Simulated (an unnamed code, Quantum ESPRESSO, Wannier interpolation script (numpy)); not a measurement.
## 1 ML V on Ta(110), 1 substrate layers: intrinsic Hall effects

Wanted: a Wannier model of 1 ML V on Ta(110), 1 substrate layers with spin–orbit coupling, checked against the run, and its Hall response.

Program: the unnamed code. Level of theory: PBE, plane waves, spinors with spin–orbit coupling; Wannier interpolation. Results are calculated unless marked as measured.

## (1) Set-up

The cell holds 2 atoms: 1 Ta and 1 V. Its edges and angles: a = 2.860 Å, b = 2.860 Å, c = 16.224 Å, α = 90.0°, β = 90.0°, γ = 109.5°. pseudomorphic film on a typed substrate lattice, hard-sphere layer spacings, unrelaxed, 14 A of vacuum. Vacuum lies along c.

 

## (2) Self-consistent run

Anomalous and spin Hall currents need spin–orbit coupling here, so the states are spinors from the start. The run fixes the density and the energy scale for the windows of the Wannier step. With the coupling on, the direction of the moments lowers the symmetry and decides which components may be finite. A path through the zone is solved too, as a test for the model.

Starting order: parallel moments, majority spin along (0.00, 0.00, 1.00).

The input, input.yaml:

```yaml
crystal:
  lattice:
    - [1.65128, -2.335263, 0.0]
    - [1.65128, 2.335263, 0.0]
    - [0.0, 0.0, 16.224062]
  atoms:
    - { symbol: Ta, position: [0.0, 0.0, 0.431458] }
    - { symbol: V, position: [0.5, 0.5, 0.568542], spin: 1.5, spin_axis: [0.0, 0.0, 1.0] }
kpoints:
  mp_grid: { grid: [8, 8, 1] }
  band_path:
    path:
      - [0.0, 0.0, 0.0]
      - [0.5, -0.5, 0.0]
      - [0.6250000459, -0.3749999541, 0.0]
      - [0.3749999541, 0.3749999541, 0.0]
      - [0.0, 0.0, 0.0]
      - [0.5, 0.0, 0.0]
    npoints: 15
scf:
  occupations: { method: gaussian, width: 0.01 }
  n_extra_bands: 28
  max_iter: 120
hamiltonian:
  xc: pbe
  pseudopotentials: { kind: nc_fr }
magnetization:
  noncollinear: true
  spin_orbit: true
basis:
  ecutwfc: 910.0
  xc_grid: 2
output:
  write_bands: true
  eigenvalues: true
checkpoint:
  write: ck
```

Launch:

```
$ dft run input.yaml --threads 2 --pin off --max-ram 6144MiB --backend cpu --events-out ev --progress --plain --runs-dir out
```

Numbers of over 12 decimals in the logs are rounded to 6 here.

What it wrote:

```text
Warning: basis.ecutwfc = 910 eV is below the records' recommended 1142.878222 eV, and the density's cutoff is lower with it unless basis.ecutrho_ratio is high enough to keep the records' density cutoff: compare with a run at a higher cutoff
scf.n_extra_bands = 28 over 26 filled bands (N_el = 26.0): the run solves 54 bands
Engine: dft, aarch64-unknown-linux-gnu
Pseudopotentials: kind: nc_fr
Pseudopotential: Ta, nc_fr, valence charge 13, recommended cutoff 789.130201 eV (normal), Ta.nc_fr.paw (PseudoDojo's, or run here from an input of PseudoDojo's: the run reads no file of this project's for it)
Pseudopotential: V, nc_fr, valence charge 13, recommended cutoff 1142.878222 eV (normal), V.nc_fr.paw (PseudoDojo's, or run here from an input of PseudoDojo's: the run reads no file of this project's for it)
Functional definition: PBE
  parameter kappa = 0.804
  parameter beta = 0.066725
  exchange = pbe_x(kappa = kappa, mu = beta*pi^2/3)
  correlation = pbe_c(beta = beta)
Crystal: 2 atoms, lattice volume = 125.126 Å³
Basis set: ecut = 910 eV, 7721 PW (Γ), exchange–correlation on 60×60×320 points (8 copies of the dense FFT grid, shifted against one another)
Bands: 54, of which v1, the nominal top of the filled ones, is band 26 counted from 1 (25 counted from 0)
Symmetry: 2 space group operations + 2 with time reversal
Magnetic group: BNS 35.168 (UNI 266), of the structure as read, at distance tolerance 5.0e-5 Å
k-points: 21 of 64 (time reversal used)
Projection manifold: j_resolved (fully-relativistic pseudo-atomic orbitals)
Non-local potential: Ta, projectors of the file, l = 0: 2, l = 1: 4, l = 2: 4, l = 3: 4
Non-local potential: V, projectors of the file, l = 0: 2, l = 1: 4, l = 2: 4
Initial density: superposition of atomic densities (neutral atoms: chi_scale 0, normalization atom)
Starting moments: Σ|m| = 1.5 μB on 1 of 2 sites
Initial wavefunctions: pseudopotential atomic-orbital guess
Functional: x = pbe(κ = 0.804, μ = 0.219515), c = pbe(β = 0.066725)
SCF iter   1: F=—  HF=-3782.083227 eV  |F-HF|=—  |Δ(HF+E_count)|=         —  Δρ=4.04e-2  dr2=1.00e1  dr2_m=1.86e-1  ethr=3.10e-3  |M|=1.52e0 ∫|m|=1.64e0 μB  |m|>n=1.2e-1 m-floor=1.2e-1 τ_xc=0.0e0 mc-row=1.2e-1  β_m=0.30  ⟨swp⟩=11.2  Hψ=8810  notcnv=0  defer=245
preconditioner: auto → none  [insulator: Δε(μ)=0.021 eV  Ē_g=8.174 eV  σ=0.010 eV  W_gap=0.77  n_scr=10 (ndim 8)  ℏωp=10.5 eV  f_vac=0.577  D(μ)=4.34/eV (n_scr^D=32)  ε∞_Penn≈2.6]
SCF iter   2: F=—  HF=-3787.418634 eV  |F-HF|=—  |Δ(HF+E_count)|=    5.34e0  Δρ=1.37e-1  dr2=1.84e2  dr2_m=1.04e0  ethr=3.10e-3  |M|=5.70e-1 ∫|m|=6.65e-1 μB  |m|>n=1.0e-1 m-floor=1.0e-1 τ_xc=1.8e-3 mc-row=1.0e-1 uncertified=6  β_m=0.30  ⟨swp⟩=5.1  Hψ=2467  notcnv=0  defer=459
SCF iter   3: F=—  HF=-3786.490558 eV  |F-HF|=—  |Δ(HF+E_count)|=   9.28e-1  Δρ=1.42e-1  dr2=1.84e2  dr2_m=1.04e-1  ethr=3.10e-3  |M|=1.23e0 ∫|m|=1.37e0 μB  |m|>n=8.5e-2 m-floor=8.5e-2 τ_xc=1.2e-3 mc-row=8.5e-2 uncertified=38  β_m=1.00  ⟨swp⟩=4.8  Hψ=2620  notcnv=0  defer=441
SCF iter   4: F=—  HF=-3780.641785 eV  |F-HF|=—  |Δ(HF+E_count)|=    5.85e0  Δρ=2.69e-2  dr2=2.06e0  dr2_m=8.47e-2  ethr=3.10e-3  |M|=1.13e0 ∫|m|=1.26e0 μB  |m|>n=1.6e-1 m-floor=1.6e-1 τ_xc=2.1e-3 mc-row=1.6e-1 uncertified=6466  β_m=0.30  ⟨swp⟩=4.2  Hψ=1960  notcnv=0  defer=442
SCF iter   5: F=—  HF=-3780.565812 eV  |F-HF|=—  |Δ(HF+E_count)|=   7.60e-2  Δρ=1.82e-2  dr2=1.19e0  dr2_m=2.83e-2  ethr=3.10e-3  |M|=1.28e0 ∫|m|=1.40e0 μB  |m|>n=1.2e-1 m-floor=1.2e-1 τ_xc=1.7e-3 mc-row=1.2e-1 uncertified=10315  β_m=1.00  ⟨swp⟩=3.9  Hψ=1865  notcnv=0  defer=438
SCF iter   6: F=—  HF=-3780.618373 eV  |F-HF|=—  |Δ(HF+E_count)|=   5.26e-2  Δρ=1.20e-2  dr2=2.99e-1  dr2_m=2.16e-2  ethr=3.10e-3  |M|=1.52e0 ∫|m|=1.63e0 μB  |m|>n=2.9e-2 m-floor=2.9e-2 τ_xc=2.1e-3 mc-row=2.9e-2 uncertified=13649  β_m=1.00  ⟨swp⟩=2.7  Hψ=1037  notcnv=0  defer=440
SCF iter   7: F=—  HF=-3780.605266 eV  |F-HF|=—  |Δ(HF+E_count)|=   1.31e-2  Δρ=3.86e-3  dr2=3.19e-2  dr2_m=3.33e-3  ethr=1.15e-3  |M|=1.59e0 ∫|m|=1.73e0 μB  |m|>n=4.7e-2 m-floor=4.7e-2 τ_xc=2.3e-3 mc-row=4.7e-2 uncertified=7580  β_m=1.00  ⟨swp⟩=3.2  Hψ=1461  notcnv=0  defer=439
SCF iter   8: F=—  HF=-3780.614980 eV  |F-HF|=—  |Δ(HF+E_count)|=   9.71e-3  Δρ=4.66e-3  dr2=7.24e-2  dr2_m=6.29e-3  ethr=1.23e-4  |M|=1.68e0 ∫|m|=1.83e0 μB  |m|>n=9.9e-3 m-floor=1.0e-2 τ_xc=3.0e-3 mc-row=1.0e-2 uncertified=4833  β_m=1.00  ⟨swp⟩=3.5  Hψ=1735  notcnv=0  defer=443
SCF iter   9: F=—  HF=-3780.614314 eV  |F-HF|=—  |Δ(HF+E_count)|=   6.67e-4  Δρ=3.17e-3  dr2=8.49e-3  dr2_m=2.92e-3  ethr=1.23e-4  |M|=1.77e0 ∫|m|=1.92e0 μB  |m|>n=1.1e-2 m-floor=1.1e-2 τ_xc=3.2e-3 mc-row=1.1e-2 uncertified=11921  β_m=1.00  ⟨swp⟩=3.0  Hψ=1204  notcnv=0  defer=438
SCF iter  10: F=—  HF=-3780.616489 eV  |F-HF|=—  |Δ(HF+E_count)|=   2.18e-3  Δρ=1.26e-3  dr2=4.23e-3  dr2_m=4.90e-4  ethr=3.27e-5  |M|=1.77e0 ∫|m|=1.95e0 μB  |m|>n=2.4e-2 m-floor=2.4e-2 τ_xc=3.9e-3 mc-row=2.4e-2 uncertified=12743  β_m=0.30  ⟨swp⟩=3.1  Hψ=1390  notcnv=0  defer=438
[...]
spin-set hold released at iteration 10 (site moments contracting): the magnetisation degrees of freedom join the quasi-Newton model from the next iteration; the mixer history was flushed
[...]
SCF iter  19: F=—  HF=-3780.617562 eV  |F-HF|=—  |Δ(HF+E_count)|=   1.42e-4  Δρ=5.03e-4  dr2=2.94e-4  dr2_m=7.85e-5  ethr=2.67e-7  |M|=1.79e0 ∫|m|=2.03e0 μB  |m|>n=6.9e-6 m-floor=1.0e-5 τ_xc=1.0e-2 mc-row=1.0e-5 uncertified=28187  β_m=0.10  ⟨swp⟩=2.8  Hψ=1496  notcnv=0  defer=435
SCF iter  20: F=—  HF=-3780.617606 eV  |F-HF|=—  |Δ(HF+E_count)|=   4.47e-5  Δρ=2.37e-4  dr2=2.60e-5  dr2_m=2.07e-5  ethr=2.67e-7  |M|=1.79e0 ∫|m|=2.03e0 μB  |m|>n=0.0e0 m-floor=0.0e0 τ_xc=1.0e-2 mc-row=0.0e0 uncertified=991  β_m=0.41  ⟨swp⟩=2.9  Hψ=1112  notcnv=0  defer=435
SCF iter  21: F=—  HF=-3780.617635 eV  |F-HF|=—  |Δ(HF+E_count)|=   2.81e-5  Δρ=3.19e-4  dr2=5.30e-4  dr2_m=2.42e-5  ethr=9.98e-8  |M|=1.80e0 ∫|m|=2.04e0 μB  |m|>n=0.0e0 m-floor=0.0e0 τ_xc=9.9e-3 mc-row=0.0e0 uncertified=951  β_m=0.44  ⟨swp⟩=3.0  Hψ=1394  notcnv=0  defer=435  recentre
SCF iter  22: F=—  HF=-3780.617610 eV  |F-HF|=—  |Δ(HF+E_count)|=   2.43e-5  Δρ=2.18e-4  dr2=2.64e-6  dr2_m=1.55e-5  ethr=9.98e-8  |M|=1.79e0 ∫|m|=2.03e0 μB  |m|>n=0.0e0 m-floor=0.0e0 τ_xc=9.2e-3 mc-row=0.0e0 uncertified=892  β_m=0.28  ⟨swp⟩=2.7  Hψ=1221  notcnv=0  defer=435
SCF iter  23: F=—  HF=-3780.617632 eV  |F-HF|=—  |Δ(HF+E_count)|=   2.13e-5  Δρ=7.08e-5  dr2=3.78e-6  dr2_m=2.29e-6  ethr=1.02e-8  |M|=1.80e0 ∫|m|=2.03e0 μB  |m|>n=0.0e0 m-floor=0.0e0 τ_xc=8.7e-3 mc-row=0.0e0 uncertified=1164  β_m=0.50  ⟨swp⟩=3.4  Hψ=1658  notcnv=0  defer=433
SCF iter  24: F=—  HF=-3780.617634 eV  |F-HF|=—  |Δ(HF+E_count)|=   2.65e-6  Δρ=4.56e-5  dr2=4.47e-6  dr2_m=7.02e-7  ethr=1.02e-8  |M|=1.80e0 ∫|m|=2.04e0 μB  |m|>n=0.0e0 m-floor=0.0e0 τ_xc=8.2e-3 mc-row=0.0e0 uncertified=7057  β_m=0.62  ⟨swp⟩=2.6  Hψ=1358  notcnv=0  defer=433
SCF iter  25: F=—  HF=-3780.617635 eV  |F-HF|=—  |Δ(HF+E_count)|=   9.38e-7  Δρ=2.38e-5  dr2=1.47e-6  dr2_m=1.99e-7  ethr=1.02e-8  |M|=1.80e0 ∫|m|=2.04e0 μB  |m|>n=0.0e0 m-floor=0.0e0 τ_xc=8.0e-3 mc-row=0.0e0 uncertified=7228  β_m=0.70  ⟨swp⟩=3.0  Hψ=1171  notcnv=0  defer=433
SCF iter  26: F=—  HF=-3780.617636 eV  |F-HF|=—  |Δ(HF+E_count)|=   2.99e-7  Δρ=1.23e-5  dr2=2.73e-7  dr2_m=4.94e-8  ethr=5.65e-9  |M|=1.80e0 ∫|m|=2.04e0 μB  |m|>n=0.0e0 m-floor=0.0e0 τ_xc=7.9e-3 mc-row=0.0e0 uncertified=6956  β_m=0.59  ⟨swp⟩=2.2  Hψ=943  notcnv=0  defer=433
SCF iter  27: F=—  HF=-3780.617636 eV  |F-HF|=—  |Δ(HF+E_count)|=   5.28e-8  Δρ=6.35e-6  dr2=2.62e-7  dr2_m=1.52e-8  ethr=1.05e-9  |M|=1.80e0 ∫|m|=2.04e0 μB  |m|>n=0.0e0 m-floor=0.0e0 τ_xc=7.9e-3 mc-row=0.0e0 uncertified=6960  β_m=0.58  ⟨swp⟩=3.5  Hψ=1314  notcnv=0  defer=433
SCF iter  28: F=-3780.617636 eV  HF=-3780.617636 eV  |F-HF|=9.22e-10  |Δ(HF+E_count)|=   6.14e-9  Δρ=1.98e-6  dr2=1.07e-9  dr2_m=1.51e-9  ethr=3.85e-10  |M|=1.80e0 ∫|m|=2.04e0 μB  |m|>n=0.0e0 m-floor=0.0e0 τ_xc=7.8e-3 mc-row=0.0e0 uncertified=7005  ⟨swp⟩=17.2  Hψ=8921  notcnv=0
SCF 1 converged in 28 iterations: F = -3780.617636 eV  dr2 = 1.07e-9
NSCF: frozen V_eff on 76 k-points
SCF converged after 28 iterations
Magnetization: |M| = 1.7974 μB,  M = (-0.0000, +0.0000, +1.7974) μB
Absolute magnetization: 2.0382 μB (∫|m|)
  site 0: m = (+0.0000, -0.0000, -0.0484) μB, |m| = 0.0484 μB  (R = 1.14 Å)
  site 1: m = (+0.0000, +0.0000, +1.4521) μB, |m| = 1.4521 μB  (R = 1.14 Å)
Free energy (F): -3780.617636 eV
Harris-Foulkes:  -3780.617636 eV  (|F-HF|=9.22e-10)
Internal energy: -3780.617461 eV  (E = F + TS)
E sigma→0 (E₀):  -3780.617549 eV
Entropy (-TS):   -0.000174 eV (-0.087 meV/atom)
Fermi energy:    1.637348 eV
--- Per-component energies (eV) ---
  E_band       = -674.842278
  E_kinetic    = 1294.141219
  E_local      = -14425.851660  (includes V_loc(G=0)·N_el)
  E_nonlocal   = 137.435857
  E_hartree    = 6452.889420
  E_xc         = -711.294233
  E_vxc        = -586.344708  (∫ρ·V_xc dr)
  E_ewald      = 3472.061936
  E_smearing   = -0.000174  (= −TS)
  E_closure    = 0.000000  (closes the sum)
  Σ components = -3780.617636   (vs F -3780.617636, Δ=0.00e0)
--- Band table (eV; the first three rows and the last of 21) ---
  k-point 0: bands = [... 22 lower, 0.6255, 1.0508, 1.1424, 1.3182, 1.6497, 1.9964, 2.0625, 2.1816, ... 24 higher]
  k-point 1: bands = [... 22 lower, 0.6477, 1.0227, 1.0997, 1.3187, 1.6622, 1.9625, 2.0268, 2.2551, ... 24 higher]
  k-point 2: bands = [... 22 lower, 0.6600, 0.7497, 0.8446, 0.9699, 1.6942, 1.8755, 2.1499, 2.2775, ... 24 higher]
  k-point 20: bands = [... 22 lower, 0.5880, 1.3285, 1.5031, 2.2687, 2.3601, 3.2140, 3.4580, 3.5629, ... 24 higher]
```

Elapsed: 3.7 min, on 2 threads of Arm Neoverse V2, shared host; peak memory 1.7 GiB; 7.3 min of CPU time.

In the SCF lines HF is the Harris–Foulkes energy and dr2 the Hartree energy of the density residual, in eV; the loop may stop once dr2 is under the threshold and the program's other checks hold. Hψ counts applications of the Hamiltonian.

This step gave:

| Property | Result |
| --- | --- |
| Fermi energy | 1.637 eV |
| magnetization | 1.797 μB |

Spin moment about the atom, smooth weight 0.5 Å wide by atom:

```csv
atom,x (μB),y (μB),z (μB),size
Ta1,0.00,0.00,-0.03,0.03
V2,0.00,0.00,1.35,1.35
```

The run ends ferromagnetic, in the typed pattern.

The cutoff lies under the one recommended for these potentials, to save time; total energies need not be converged at it.

## (3) The Wannier set

Hall sums need up to millions of k-points, far too many to solve directly. Wannier functions carry the Hamiltonian from a coarse mesh to any point. States in the frozen window are kept exactly on the mesh, and the wide outer window gives the s and p orbitals states to project on.

Trial orbitals: Ta 6s, Ta 6p, Ta 5d, V 4s, V 4p and V 3d (36 spinor functions). The windows are counted from the Fermi energy of the run before: outer to 38.0 eV above it, frozen to 3.0 eV.

input.yaml, the sections that differ from step 2:

```yaml
kpoints:
  mp_grid: { grid: [8, 8, 1] }
checkpoint:
  read: ck
  post_process_only: true
output:
  wannier:
    kmesh: [5, 5, 1]
    projections:
      - { species: Ta, l: s, shell: 6 }
      - { species: Ta, l: p, shell: 6 }
      - { species: Ta, l: d, shell: 5 }
      - { species: V, l: s, shell: 4 }
      - { species: V, l: p, shell: 4 }
      - { species: V, l: d, shell: 3 }
    seedname: w
    disentanglement: { window: [-4.96, 39.64], frozen_window: [-4.96, 4.64] }
# crystal, scf, hamiltonian, magnetization, basis: as in step 2
```

What it wrote:

```text
[...]
Ta: the file doesn't list 6p, so it is added from the neutral free atom
V: the file doesn't list 4p, so it is added from the neutral free atom
[...]
Crystal: 2 atoms, lattice volume = 125.126 Å³
Basis set: ecut = 910 eV, 7721 PW (Γ), exchange–correlation on 60×60×320 points (8 copies of the dense FFT grid, shifted against one another)
Bands: 54, of which v1, the nominal top of the filled ones, is band 26 counted from 1 (25 counted from 0)
Symmetry: 2 space group operations + 2 with time reversal
[...]
k-points: 21 of 64 (time reversal used)
Projection manifold: j_resolved (fully-relativistic pseudo-atomic orbitals)
[...]
Stability of the state it starts from, as read at its close in the noncollinear treatment: not read negative (Ritz values of 1 − χ₀K, real part plus size of imaginary part, from 0.22 to 0.28, by its mixing steps under the symmetry group of the SCF that read it)
Starting moments: Σ|m| = 1.5 μB on 1 of 2 sites; this step starts from the density that it was given
[...]
NSCF: frozen V_eff on 21 k-points
SCF 1: post-processed at a frozen density
[...]
WARN: eigensolver did not converge (k=9): 2 band(s) unlocked after 2 eigensolves, warm-restarted (20 sweeps on the last) at ethr=2.52e-12 eV (storage-precision floor; scheduled 1.00e-12 eV) (lowest unlocked band 52, counted from 0; max residual 3.38e-4 eV among the unlocked bands, 3.38e-4 eV over every band; other slots of this pass that fall short are told together in one closing line; warning suppressed until the next SCF loop or pass starts)
the Wannier pass solved 11 of the 25 points of its mesh, and has the states at the others by symmetry: states obtained by the crystal's operations at points that were solved too leave a residual of 2.58e-13 eV (read by the count's bands and the next), within 1.67e-5 eV
[...]
post-processed at a frozen density (a non-self-consistent diagonalisation pass)
Frozen density: held to its close (this run's Kohn–Sham map moves it by 1.014 times the closing residual that it is held to, a close tighter than 2.5e-8 e/Å³ being held as that figure; up to 4 times is held)
Magnetization: |M| = 1.7974 μB,  M = (-0.0000, +0.0000, +1.7974) μB
Absolute magnetization: 2.0382 μB (∫|m|)
  site 0: m = (+0.0000, -0.0000, -0.0484) μB, |m| = 0.0484 μB  (R = 1.14 Å)
  site 1: m = (-0.0000, +0.0000, +1.4521) μB, |m| = 1.4521 μB  (R = 1.14 Å)
Free energy (F): -3780.617636 eV
[...]
Internal energy: -3780.617461 eV  (E = F + TS)
E sigma→0 (E₀):  -3780.617549 eV
Entropy (-TS):   -0.000174 eV (-0.087 meV/atom)
Fermi energy:    1.637348 eV
[...]
--- Band table (eV; the first three rows and the last of 21) ---
  k-point 0: bands = [... 22 lower, 0.6255, 1.0508, 1.1424, 1.3182, 1.6497, 1.9964, 2.0625, 2.1816, ... 24 higher]
  k-point 1: bands = [... 22 lower, 0.6477, 1.0227, 1.0997, 1.3187, 1.6622, 1.9625, 2.0268, 2.2551, ... 24 higher]
  k-point 2: bands = [... 22 lower, 0.6600, 0.7497, 0.8446, 0.9699, 1.6942, 1.8755, 2.1499, 2.2775, ... 24 higher]
  k-point 20: bands = [... 22 lower, 0.5880, 1.3285, 1.5031, 2.2687, 2.3601, 3.2140, 3.4580, 3.5629, ... 24 higher]
```

The job ended after 10 min (2 threads; peak memory 2.5 GiB; 21 min of CPU time).

The run warns that some states missed the solver's threshold; the test on the path below shows whether that reached the model.

The run wrote the overlaps, projections and energies for the next step.

(Part 1 of 2 ends here.)

[Logs and program files are shortened in this print: banners, set-up blocks, solver, clock and traceback lines can be left out without a mark of their own.]

[Logs are printed without paths, hosts, clocks, repeated set-up lines and the standing remarks that a program may print on its own settings, such as how far it seeks lower states.]

[Hosts, paths, dates, database ids (printed as entryN), source tags and the programs' standing remarks are cut or masked in the printed files.]

[Where a cell is said to come from a database of computed structures, the database is the Materials Project.]

[Lattice constants of own cells that a recipe calls measured were typed without a cited source.]

[This study's Quantum ESPRESSO runs used version 7.5.]
